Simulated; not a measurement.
Records of electronic-structure calculations.

```
Li2PtSe2 (built on the sites of a database entry of Rb2PdSe2): from the cell to 
1.0
    -1.79637    3.35707    3.93473
     1.79637   -3.35707    3.93473
     1.79637    3.35707   -3.93473
Li Pt Se
2 1 2
Direct
  0.72489 0.22489 0.50000
  0.27511 0.77511 0.50000
  0.00000 0.00000 0.00000
  0.25006 0.50000 0.75006
  0.74994 0.50000 0.24994
# method: DFT PBEsol, scalar-relativistic, plane waves, PAW
# program: unnamed code
# settings of one run: cutoff 420 eV, 12×12×12 k-mesh, Methfessel-Paxton occupations, smearing width 0.2 eV
# cost: 4 runs, 3.9 min in all on 8 threads of Intel Xeon Platinum 8375C at 2.90GHz (Ice Lake), shared host (the runs of this entry)
# notes: The structure was built from a prototype and need not be the compound’s stable phase. With no gap, or one that is small against the smearing, the frequencies hang on the k mesh and the smearing, most of all near Kohn anomalies. Spin-orbit coupling is left out, which can matter for the heavy elements here. The starting cell was built on a prototype and not taken from a measurement, so the phase need not exist. These are harmonic frequencies at zero temperature: anharmonic shifts, linewidths and thermal expansion are left out.
# space group after relaxation (within 0.01 Å): Immm
# volume per atom: 19.0 Å³
# electronic character: no gap on this mesh
# highest optical mode at the zone centre (no LO-TO term): 287 cm⁻¹
# lowest optical zone-centre mode: 23.2 cm⁻¹
# imaginary modes at Γ (the only wavevector solved): none
```

[Logs are printed without paths, hosts, clocks, repeated set-up lines and the standing remarks that a program may print on its own settings, such as how far it seeks lower states.]

[Hosts, paths, dates, database ids (printed as entryN), source tags and the programs' standing remarks are cut or masked in the printed files.]
